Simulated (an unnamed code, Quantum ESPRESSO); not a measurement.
# stanene, 1 layer: the dipole at a withheld member of a series

How the rows were computed: Quantum ESPRESSO 7.5, PBE, GBRV ultrasoft. Cell and atoms are relaxed without a field with a D3(BJ) correction and then held. Sawtooth field with dipole correction, 17 Å of vacuum in the starting cell, Fermi-Dirac smearing of 0.002 Ry; bands along a path at each field. The series steps the field along the normal.

| field along the normal | dipole (e Å) |
| --- | --- |
| 0 V/Å | −0.0000 |
| 0.05 V/Å | 0.0193 |
| 0.1 V/Å | 0.0388 |
| 0.2 V/Å | 0.0776 |
| 0.3 V/Å | 0.1165 |

To predict: What is the dipole at 0.4 V/Å?

**Worked estimate.** The rows at 0.2 V/Å and 0.3 V/Å give a slope of (0.1165 − (0.0776))/(0.3 − (0.2)) = 0.389, so a straight line gives 0.1554 e Å. A parabola through these and the row at 0.1 V/Å gives 0.1555 e Å.

**The withheld run.** 0.1554 e Å. The line misses by 0.0000 and the parabola by +0.0001 e Å. Both misses are under 5 % of the step from the nearer row.

Caveats: Ions are held; semilocal gaps are too small; in strong fields empty levels can belong to the vacuum; one stacking. Members without a usable value, or on the other side of zero field or charge, are not listed.

Wall times in the study that this comes from, which may hold more runs than are used here (PBE, Sn, 2 atoms), all on 4 MPI ranks of Intel Xeon Platinum 8259CL at 2.50GHz (Skylake/Cascade Lake), shared host:

| program | run | k-mesh | cutoff | runs | wall time |
| --- | --- | --- | --- | --- | --- |
| Quantum ESPRESSO's pw.x | SCF | 6×6×1 | 40 Ry | 11 | 22 to 33 s each |
| Quantum ESPRESSO's pp.x | post-processing | – | – | 11 | 1.6 to 1.7 s each |
| Quantum ESPRESSO's pw.x | bands at fixed density | – | 40 Ry | 11 | 26 to 29 s each |

Each time is that of one step. Some steps read the files of earlier runs, which need not all be listed here.
